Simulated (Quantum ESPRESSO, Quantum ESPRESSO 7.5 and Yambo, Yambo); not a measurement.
## NiSeS (1T monolayer (Janus)): G0W0 with and without spin-orbit coupling

Is the spin-orbit change of the gap of NiSeS (1T monolayer (Janus)) the same in DFT and in GW?

Calculated with Quantum ESPRESSO 7.5 and Yambo 5.3.0; PBE and many-body steps on it, plane waves.

### Step 1. The starting structure

The cell holds 3 atoms: 1 Ni, 1 S and 1 Se. Its edges and angles: a = 3.444 Å, b = 3.444 Å, c = 15.000 Å, α = 90.0°, β = 90.0°, γ = 120.0°. Vacuum lies along c.

The structure was relaxed with PBE. The runs that relaxed it are not among those shown.

### Step 2. Empty states on the mesh, 6×6×1 mesh, 107 bands

This step: Quantum ESPRESSO 7.5; DFT, PBE, plane waves, norm-conserving pseudopotentials.

The sums over transitions need many empty states on a uniform mesh; this step solves for them.

pw.in

```
&control
  calculation = 'nscf'
  prefix = 'x'
  outdir = 'o'
  pseudo_dir = 'pseudo'
/
&system
  ibrav = 0
  nat = 3
  ntyp = 3
  ecutwfc = 104.0
  nbnd = 107
  force_symmorphic = .true.
/
&electrons
  conv_thr = 1e-9
  electron_maxstep = 80
  diago_full_acc = .true.
  diago_thr_init = 5e-6
/
ATOMIC_SPECIES
  Ni 58.693 Ni.upf
  S 32.06 S.upf
  Se 78.971 Se.upf
CELL_PARAMETERS angstrom
  3.4439091558 0.0000000001 0.0000000000
  -1.7219545779 2.9825128172 0.0000000000
  0.0000000000 0.0000000000 15.0000000000
ATOMIC_POSITIONS crystal
  Ni 0.0000000000 0.0000000000 0.5035395504
  S 0.3333333333 0.6666666667 0.5784614104
  Se 0.6666666667 0.3333333333 0.4179990392
K_POINTS automatic
  6 6 1 0 0 0
```

On the command line:

```console
$ OMP_NUM_THREADS=1 mpirun -n 4 pw.x -nk 4 -in pw.in > pw.out
```

What it wrote:

```text
Program PWSCF v.7.5 starts

     This program is part of the open-source Quantum ESPRESSO suite
     for quantum simulation of materials; please cite
         "P. Giannozzi et al., J. Phys.:Condens. Matter 21 395502 (2009);
         "P. Giannozzi et al., J. Phys.:Condens. Matter 29 465901 (2017);
         "P. Giannozzi et al., J. Chem. Phys. 152 154105 (2020);
     in publications or presentations arising from this work. More details at

     Atomic positions and unit cell read from directory:
     o/x.save/

     Message from routine setup:
[...]
-208.2186-147.7019-147.7019-147.6805-103.8808 -64.2671 -64.2653 -64.2074
[...]
33.0441  33.3597  34.0624  34.1854  34.2104  34.5473  34.6697  34.9978
    35.2824  35.7019  35.7971  36.0813  36.1905  36.6885  36.8693  36.9706
    37.5011  38.0855  38.4570

          k = 0.0000-0.5774 0.0000 ( 18600 PWs)   bands (ev):

     [... further k-points ...]

     highest occupied, lowest unoccupied level (ev):     0.1147    0.5646

     XML data file, pseudopotentials, collected wavefunctions

=------------------------------------------------------------------------------=
   JOB DONE.
=------------------------------------------------------------------------------=
```

Elapsed: 41 s, on 4 MPI ranks of Arm Neoverse V1, shared host; peak memory 1.1 GiB; 2.7 min of CPU time.

This step gave:

```
gap                                                           : 0.4499 eV
k of the valence top                                          : 0, 0, 0
k of the conduction bottom                                    : 0.3333, 0.3333, 0
least direct gap                                              : 0.9163 eV
k points computed                                             : 7
lowest point of the top converged band, above the valence top : 37.60 eV
```

On this mesh the gap is 0.450 eV.

The density comes from a self-consistent run that is not shown.

### Step 3. Conversion and set-up

This step: Yambo 5.3.0; conversion and set-up on PBE, plane waves, norm-conserving pseudopotentials.

The states are converted to the many-body program's format and the q mesh is built.

On the command line:

```console
$ (cd o/x.save; p2y > p2y.log; mv SAVE ../..); yambo > setup.log
```

What it wrote:

```text
 Yambo, version 5.3.0

 [02] CORE Variables Setup
 =========================

  [02.01] Unit cells
  ==================

  Cell kind             :  HCP
  Atoms in the cell     :  Ni  S  Se
  number of Ni atoms    :  1
  number of S  atoms    :  1
  number of Se atoms    :  1

  List of atomic masses
  Mass of Ni    :  58.69300
  Mass of S     :  32.06000
  Mass of Se    :  78.97100

  List of atomic coordinates    : [cc]
  Ni1       :   0.00000   0.00000  14.27328  order 1
  S1       : -0.32540E-09   3.7574       16.397      order 2
[...]
BZ  Q-points                                      :   36

 K/Q-points units:
 rlu = crystal or reduced units; cc = cartesian coordinates; iku = interal k-units

 Q [1]          [rlu]:  0.000000  0.000000  0.000000
 Q [2]          [rlu]:  0.42266E-17  0.16667       0.0000
 Q [3]          [rlu]:  0.84532E-17  0.33333       0.0000
 Q [4]          [rlu]: -0.12680E-16 -0.50000       0.0000
 Q [5]          [rlu]:  0.166667  0.166667  0.000000
 Q [6]          [rlu]:  0.166667  0.333333  0.000000
 Q [7]          [rlu]:  0.333333  0.333333  0.000000

  [03.01] X indexes
  =================

   [03.01.01] Sigma indexes
   ========================

 [06] Game Over & Game summary
```

### Step 4. Scalar-relativistic

Now the one-shot GW correction: screening in the RPA, then the self-energy of the levels asked for.

This step: G0W0 on PBE, plane waves, norm-conserving pseudopotentials.

gw1.in

```
HF_and_locXC
gw0
dyson
ppa
em1d
rim_cut
rim_w
RandQpts= 3000000
RandGvec= 100 RL
CUTGeo= "slab z"
RandGvecW= 9 RL
EXXRLvcs= 104 Ry
VXCRLvcs= 416 Ry
Chimod= "HARTREE"
% BndsRnXp
 1 | 107 |
%
NGsBlkXp= 8 Ry
% LongDrXp
 1 | 1 | 0 |
%
% GbndRnge
 1 | 107 |
%
DysSolver= "n"
ExtendOut
PPAPntXp= 27.21138 eV
% QPkrange
 1 | 1 | 23 | 26 |
 7 | 7 | 23 | 26 |
 2 | 2 | 23 | 26 |
%
```

On the command line:

```console
$ OMP_NUM_THREADS=1 mpirun -n 4 yambo -F gw1.in -J gw1 -C gw1 > gw1.log
```

What it wrote:

```text
 Yambo, version 5.3.0

 [02] CORE Variables Setup
 =========================

  [... cell, symmetries and grids as in the set-up ...]

  [02.05] Energies & Occupations
  ==============================

  [X] === General ===
  [X] Electronic Temperature                        :  0.000000  0.000000 [eV K]
  [X] Bosonic    Temperature                        :  0.000000  0.000000 [eV K]
  [X] Finite Temperature mode                       : no
  [X] El. density                                   :  0.31154E+24 [cm-3]
  [X] Fermi Level                                   :  0.114685 [eV]

  [X] === Gaps and Widths ===
  [X] Conduction Band Min                           :  0.449937 [eV]
  [X] Valence Band Max                              :  0.000000 [eV]
  [X] Filled Bands                                  :  24
  [X] Empty Bands                                   :   25  107
  [X] Direct Gap                                    :  0.916266 [eV]
  [X] Direct Gap localized at k                     :  2
  [X] Indirect Gap                                  :  0.449937 [eV]
  [X] Indirect Gap between kpts                     :   1   7
  [X] Last valence band width                       :  1.694285 [eV]
  [X] 1st conduction band width                     :  1.269486 [eV]

 [03] Transferred momenta grid and indexing
 ==========================================

 IBZ Q-points                                      :   7
 BZ  Q-points                                      :   36

 K/Q-points units:
 rlu = crystal or reduced units; cc = cartesian coordinates; iku = interal k-units

 Q [1]          [rlu]:  0.000000  0.000000  0.000000
 Q [2]          [rlu]:  0.42266E-17  0.16667       0.0000
 Q [3]          [rlu]:  0.84532E-17  0.33333       0.0000
 Q [4]          [rlu]: -0.12680E-16 -0.50000       0.0000
 Q [5]          [rlu]:  0.166667  0.166667  0.000000
 Q [6]          [rlu]:  0.166667  0.333333  0.000000
 Q [7]          [rlu]:  0.333333  0.333333  0.000000

 [04] Coloumb potential Random Integration (RIM)
 ===============================================

 Performing RIM of v_slab

  [04.01] RIM initialization
  ==========================

  * Diagonal components only detected *

  8 x (sBL volume)        :  0.053016 [a.u.]
  sBZ random points       :  3000000
  Points outside the sBZ  :  24000829
  RL volume               :  0.238571 [a.u.]
  Integrated volume       :  0.238563 [a.u.]

  [04.02] RIM integrals
  =====================

  Gamma point sphere radius             :  0.043627 [a.u.]
  Points outside the sphere             :  2398884
  [Int_sBZ(q=0) 1/q^2]*(Vol_sBZ)^(-1/3) =:  7.556276
                                 should be <:  7.795600

  Summary of Coulomb integrals for non-metallic bands |Q|[au] RIM/Bare

  Q [1] 0.100000E-4 0.969300 * Q [2] 0.185801 1.030234
  Q [5] 0.321816 1.033311 * Q [3] 0.371601 1.028465
  Q [6] 0.491583 1.018922 * Q [4] 0.557402 1.015288
  Q [7] 0.643633 1.011526
  Non-periodic chartesian directions : none
  Optical renormalization            :  28.34589 [au]
  Polarizability dimension           : length

 [05] Coloumb potential CutOffslab
 =================================

 Cut directionsZ
 Slab Cutoff:Z
 Symmetry test passed : yes

 [06] Dipoles
 ============

  [06.01] Setup: observables and procedures
  =========================================

  [WARNING] [x,Vnl] slows the Dipoles computation. To neglect it rename the ns.kb_pp file

 [07] Dynamic Dielectric Matrix (PPA)
 ====================================

 [WR./gw1//ndb.pp]---------------------------------------------------------------
  Brillouin Zone Q/K grids (IBZ/BZ)                :    7   36    7   36
  RL vectors                                       :  22309 [WF]
  Coulomb cutoff potential                         : slab z
  Electronic Temperature                           :  0.000000 [K]
  Bosonic    Temperature                           :  0.000000 [K]
  PPA    diel. fun.  energies                      : Perdew, Burke & Ernzerhof(X)+Perdew, Burke & Ernzerhof(C)
[...]
Corrections @ K [1] :  [eV]
 <23|nlXC|23> = -16.27262  0.96696E-17 <23|lXC|23> = -14.83477  0.23602E-16
 <24|nlXC|24> = -16.27260  0.40442E-18 <24|lXC|24> = -14.83477  0.24353E-31
 <25|nlXC|25> = -18.58691 -0.20615E-17 <25|lXC|25> = -21.55300 -0.37763E-15
 <26|nlXC|26> = -18.58689 -0.40876E-17 <26|lXC|26> = -21.55301  0.37763E-15

  Corrections @ K [2] :  [eV]
 <23|nlXC|23> = -20.33844 -0.28531E-17 <23|lXC|23> = -17.74816 -0.23602E-15
 <24|nlXC|24> = -16.64224  0.44269E-17 <24|lXC|24> = -14.64882  0.94408E-16
[...]
Corrections @ K [7] :  [eV]
[...]
<24|nlXC|24> = -33.74761  0.23010E-17 <24|lXC|24> = -27.08049 -0.11801E-15
 <25|nlXC|25> = -16.89691 -0.16380E-17 <25|lXC|25> = -19.93677  0.47204E-16
 <26|nlXC|26> = -17.14769  0.12939E-17 <26|lXC|26> = -20.43474  0.23602E-16

  [08.01] Hartree-Fock occupations report
  =======================================

  [Hartree-Fock] === General ===
  [Hartree-Fock] Electronic Temperature             :  0.000000  0.000000 [eV K]
  [Hartree-Fock] Bosonic    Temperature             :  0.000000  0.000000 [eV K]
  [Hartree-Fock] Finite Temperature mode            : no
  [Hartree-Fock] El. density                        :  0.31154E+24 [cm-3]
  [Hartree-Fock] Fermi Level                        :  0.114685 [eV]

  [Hartree-Fock] === Gaps and Widths ===
  [Hartree-Fock] Conduction Band Min                :  0.633621 [eV]
  [Hartree-Fock] Valence Band Max                   : -0.402753 [eV]
  [Hartree-Fock] Filled Bands                       :  24
  [Hartree-Fock] Empty Bands                        :   25  107
  [Hartree-Fock] Direct Gap                         :  1.076295 [eV]
  [Hartree-Fock] Direct Gap localized at k          :   5
  [Hartree-Fock] Indirect Gap                       :  1.036374 [eV]
  [Hartree-Fock] Indirect Gap between kpts          :   5   6
  [Hartree-Fock] Last valence band width            :  7.652790 [eV]
  [Hartree-Fock] 1st conduction band width          :  4.051889 [eV]

 [09] Dyson equation: Newton solver
 ==================================

  [09.01] RIM-W interpolation
  ===========================

  [WARNING] RIM-W works only for 2D semiconductors with slab cutoff
  Found compatible q grid: 2D
  q_min[ 1 ]:  0.16667      0.84593E-11   0.0000     [rlu]
   0.166667  0.083333  0.000000 [iku]
  q_min[ 2 ]:  0.42266E-17  0.16667       0.0000     [rlu]
  -0.55881E-11  0.16667       0.0000     [iku]
  G-vectors :   9
  G-vectors loaded:   63
  Number of interpolated frequencies:  2

  Evaluating coefficients q = 0
  Evaluating coefficients q = 0

  [09.02] RIM-W integrals
  =======================

  8 x (sBL volume)        :  0.053016 [a.u.]
  sBZ random points       :  3000000
  Points outside the sBZ  :  24000829
  RL volume               :  0.238571 [a.u.]
  Integrated volume       :  0.238563 [a.u.]

  [09.03] RIM integrals
  =====================

  Comparison between head Wc = W - v averages: < Wc > [au] RIM-W/RIM

   < -Wc [Q = 1] > 0.515106E-1 0.156589E-3 * < -Wc [Q = 2] > 0.005922 0.005727
   < -Wc [Q = 3] > 0.001032 0.001009 * < -Wc [Q = 4] > 0.342603E-3 0.338981E-3
   < -Wc [Q = 5] > 0.001523 0.001484 * < -Wc [Q = 6] > 0.485510E-3 0.479623E-3
   < -Wc [Q = 7] > 0.221933E-3 0.219455E-3

  Comparison between head Wc = W - v averages: < Wc > [au] RIM-W/RIM

   < -Wc [G = 1,G`=0] > 0.515106E-1 0.156589E-3 * < -Wc [G = 2,G`=0] >-0.002556 0.000000
   < -Wc [G = 3,G`=0] >-0.002556 0.000000 * < -Wc [G = 4,G`=0] > 0.405122E-4  0.00000
   < -Wc [G = 5,G`=0] > 0.404787E-4  0.00000 * < -Wc [G = 6,G`=0] > 0.146086E-3  0.00000
   < -Wc [G = 7,G`=0] > 0.146110E-3  0.00000 * < -Wc [G = 8,G`=0] >-0.349248E-4  0.00000
   < -Wc [G = 9,G`=0] >-0.349237E-4  0.00000

 [10] G0W0 (W PPA)
 =================

 [  GW  ] Bands range     :    1  107
 [GW/PPA] G damping       :  0.100000 [eV]

 QP @ state[ 1 ] K range:  1  2
 QP @ state[ 1 ] b range:  23  26
 QP @ state[ 2 ] K range:   7   7
 QP @ state[ 2 ] b range:  23  26

  Sc/G bands                                       :    1  107
  Sc/G damping                                     :  0.100000 ev
  Sc bands terminator                              : no
  Sx RL components                                 :  18633

  QP @ state[ 1 ] K range                          :  1  2
  QP @ state[ 1 ] b range                          :  23  26
  QP @ state[ 2 ] K range                          :   7   7
  QP @ state[ 2 ] b range                          :  23  26
  GF energies kind                                 : Perdew, Burke & Ernzerhof(X)+Perdew, Burke & Ernzerhof(C)
  GF WF`s kind                                     : Perdew, Burke & Ernzerhof(X)+Perdew, Burke & Ernzerhof(C)
  Xs energies kind                                 : Perdew, Burke & Ernzerhof(X)+Perdew, Burke & Ernzerhof(C)
  Xs WF`s kind                                     : Perdew, Burke & Ernzerhof(X)+Perdew, Burke & Ernzerhof(C)

 [14] Game Over & Game summary
```

Numbers from this step:

| Quantity | Value |
| --- | --- |
| G0W0 gap on the points computed | 1.135 eV |
| starting gap on the mesh | 0.4499 eV |
| k of the valence top | 0, 0, 0 |
| k of the conduction bottom | 0.3333, 0.3333, 0 |
| least direct G0W0 gap on the computed points | 1.607 eV |
| Z at the valence top | 0.6556 |
| Z at the conduction bottom | 0.6263 |

The gap on the mesh goes from 0.45 eV to 1.13 eV, a correction of +0.68 eV.

### Step 5. Empty states on the mesh, 6×6×1 mesh, 214 bands

This step: Quantum ESPRESSO 7.5; DFT, PBE with spin-orbit coupling, plane waves, norm-conserving pseudopotentials.

pw.in: that of step 2 with these lines changed.

```diff
@@ -11,4 +11,6 @@
   ecutwfc = 104.0
-  nbnd = 107
+  nbnd = 214
   force_symmorphic = .true.
+  noncolin = .true.
+  lspinorb = .true.
 /
```

On the command line:

```console
$ OMP_NUM_THREADS=1 mpirun -n 4 pw.x -nk 4 -in pw.in > pw.out
```

What it wrote:

```text
[banner, memory and clock lines left out]
Program PWSCF v.7.5 starts

     Atomic positions and unit cell read from directory:
     o/x.save/

     Message from routine setup:
     using ibrav=0 with symmetry is DISCOURAGED, use correct ibrav instead

     G-vector sticks info

     bravais-lattice index     =            0
     lattice parameter (alat)  =       6.5080  a.u.
     unit-cell volume          =    1039.7331 (a.u.)^3
     number of atoms/cell      =            3
     number of atomic types    =            3
     number of electrons       =        48.00
[...]
k =-0.0000 0.3849 0.0000 ( 18622 PWs)   bands (ev):

  -208.1292-208.1292-151.6009-151.6009-145.7363-145.7363-145.7219-145.7219
  -103.8501-103.8501 -65.7046 -65.7046 -63.5237 -63.5237 -63.4851 -63.4851
[...]
12.0951  12.0988  12.4118  12.4175  12.7948  12.7999  12.9891  13.0112
     [... 15 further rows ...]
    36.1903  36.1930  36.6897  36.6898  36.8696  36.8698  36.9658  36.9776
    37.4978  37.5067  38.0789  38.0930  38.4574  38.4594

          k = 0.0000-0.5774 0.0000 ( 18600 PWs)   bands (ev):

     [... further k-points ...]

     highest occupied, lowest unoccupied level (ev):     0.2135    0.5314

     XML data file, pseudopotentials, collected wavefunctions
```

Wall time 4 min (4 MPI ranks); peak memory 3.1 GiB; 16 min of CPU time.

Numbers from this step:

* gap: 0.3178 eV
* k of the valence top: 0, 0, 0
* k of the conduction bottom: 0.3333, 0.3333, 0
* least direct gap: 0.8631 eV
* k points computed: 7
* lowest point of the top converged band, above the valence top: 37.50 eV

On this mesh the gap is 0.318 eV.

The density comes from a self-consistent run that is not shown, made with spin-orbit coupling and fully relativistic files.

[end of part 1 of 2]

[Paths, hosts, dates, memory and timing lines, banners, echoed tables and standing remarks are left out of the program output.]

[Logs are printed without paths, hosts, clocks, repeated set-up lines and the standing remarks that a program may print on its own settings, such as how far it seeks lower states.]

[Runs of the session that timed out or met a known fault of the program may be left out.]

[Hosts, paths, dates, database ids (printed as entryN), source tags and the programs' standing remarks are cut or masked in the printed files.]
